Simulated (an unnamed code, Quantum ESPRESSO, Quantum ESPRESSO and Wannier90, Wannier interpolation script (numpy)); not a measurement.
# free-standing triangular Mo monolayer, spacing 3.288 A: anomalous Hall and Nernst conductivities from Wannier functions

Wanted: a Wannier model of free-standing triangular Mo monolayer, spacing 3.288 A with spin–orbit coupling, checked against the run, and its Hall response.

Main program and level: Quantum ESPRESSO and Wannier90; PBE, plane waves, spinors with spin–orbit coupling; Wannier interpolation.

## Step 1: Starting point

The cell holds 1 atom: 1 Mo. Cell: a = 3.288 Å, b = 3.288 Å, c = 14.000 Å, α = 90.0°, β = 90.0°, γ = 120.0°. model lattice. Vacuum lies along c.

 

## Step 2: The state with spin–orbit coupling

Anomalous and spin Hall currents need spin–orbit coupling here, so the states are spinors from the start. The run fixes the density and the energy scale for the windows of the Wannier step. With the coupling on, the direction of the moments lowers the symmetry and decides which components may be finite.

Starting order: parallel moments, majority spin along (0.00, 0.00, 1.00).

File scf.in:

```
&control
  calculation = 'scf', prefix = 'w', outdir = './tmp', pseudo_dir = './pseudo'
/
&system
  ibrav = 0, nat = 1, ntyp = 1
  ecutwfc = 68
  occupations = 'smearing', smearing = 'fd', degauss = 0.003675
  nbnd = 29
  noncolin = .true., lspinorb = .true.
  starting_magnetization(1) = 0.107, angle1(1) = 0.0000, angle2(1) = 0.0000
/
&electrons
  conv_thr = 1e-09, mixing_beta = 0.4, mixing_mode = 'plain', electron_maxstep = 100
/
CELL_PARAMETERS angstrom
 3.28800000 0.00000000 0.00000000
 -1.64400000 2.84749200 0.00000000
 0.00000000 0.00000000 14.00000000
ATOMIC_SPECIES
 Mo 1.0 Mo.upf
ATOMIC_POSITIONS crystal
 Mo 0.00000000 0.00000000 0.50000000
K_POINTS automatic
 7 7 1 0 0 0
```

Run with:

```
> OMP_NUM_THREADS=1 mpirun -n 2 pw.x -nk 2 -in scf.in > scf.out
```

The log of the run:

```text
[excerpt: banner, timings and solver notes left out]
Program PWSCF v.7.5 starts
     bravais-lattice index     =            0
     lattice parameter (alat)  =       6.2134  a.u.
     unit-cell volume          =     884.5430 (a.u.)^3
     number of atoms/cell      =            1
     number of atomic types    =            1
     number of electrons       =        14.00
     number of Kohn-Sham states=           29
     kinetic-energy cutoff     =      68.0000  Ry
     charge density cutoff     =     272.0000  Ry
     scf convergence threshold =      1.0E-09
     mixing beta               =       0.4000
     number of iterations used =            8  plain     mixing
     Exchange-correlation= PBE
                           (   1   4   3   4   0   0   0)
     Noncollinear calculation with spin-orbit
     celldm(1)=   6.213419  celldm(2)=   0.000000  celldm(3)=   0.000000
     celldm(4)=   0.000000  celldm(5)=   0.000000  celldm(6)=   0.000000
     crystal axes: (cart. coord. in units of alat)
               a(1) = (   1.000000   0.000000   0.000000 )
               a(2) = (  -0.500000   0.866026   0.000000 )
               a(3) = (   0.000000   0.000000   4.257908 )
     reciprocal axes: (cart. coord. in units 2 pi/alat)
               b(1) = (  1.000000  0.577350 -0.000000 )
[... cut ...]
     estimated scf accuracy    <       0.00030227 Ry
     total magnetization       =    -0.00    -0.00     2.66 Bohr mag/cell
     absolute magnetization    =     2.66 Bohr mag/cell
     iteration #100     ecut=    68.00 Ry     beta= 0.40
     total energy              =    -140.20956552 Ry
     estimated scf accuracy    <       0.00142264 Ry
     total magnetization       =    -0.00    -0.00     3.63 Bohr mag/cell
     absolute magnetization    =     3.63 Bohr mag/cell
     End of self-consistent calculation
     convergence NOT achieved after 100 iterations: stopping
     XML data file, charge density
     Called by init_run:
     Called by electrons:
     Called by c_bands:
     Called by *egterg:
     Called by h_psi:
                                        0.00s GPU  (    1696 calls)
     General routines
     Parallel routines
=------------------------------------------------------------------------------=
   JOB DONE.
=------------------------------------------------------------------------------=
=------------------------------------------------------------------------------=
   JOB DONE.
=------------------------------------------------------------------------------=
```

Elapsed: 5.3 min, on 2 MPI ranks of Arm Neoverse V2, shared host.

The run stopped without converging, so none of its numbers is a property of the system.

## Step 3: Outcome

```
Hall conductivities : none obtained
```

**Reading.** The self-consistent run didn't converge, so no Wannier model was built.

[Logs and program files are shortened in this print: banners, set-up blocks, solver, clock and traceback lines can be left out without a mark of their own.]

[Logs are printed without paths, hosts, clocks, repeated set-up lines and the standing remarks that a program may print on its own settings, such as how far it seeks lower states.]

[Hosts, paths, dates, database ids (printed as entryN), source tags and the programs' standing remarks are cut or masked in the printed files.]

[Where a cell is said to come from a database of computed structures, the database is the Materials Project.]

[Lattice constants of own cells that a recipe calls measured were typed without a cited source.]
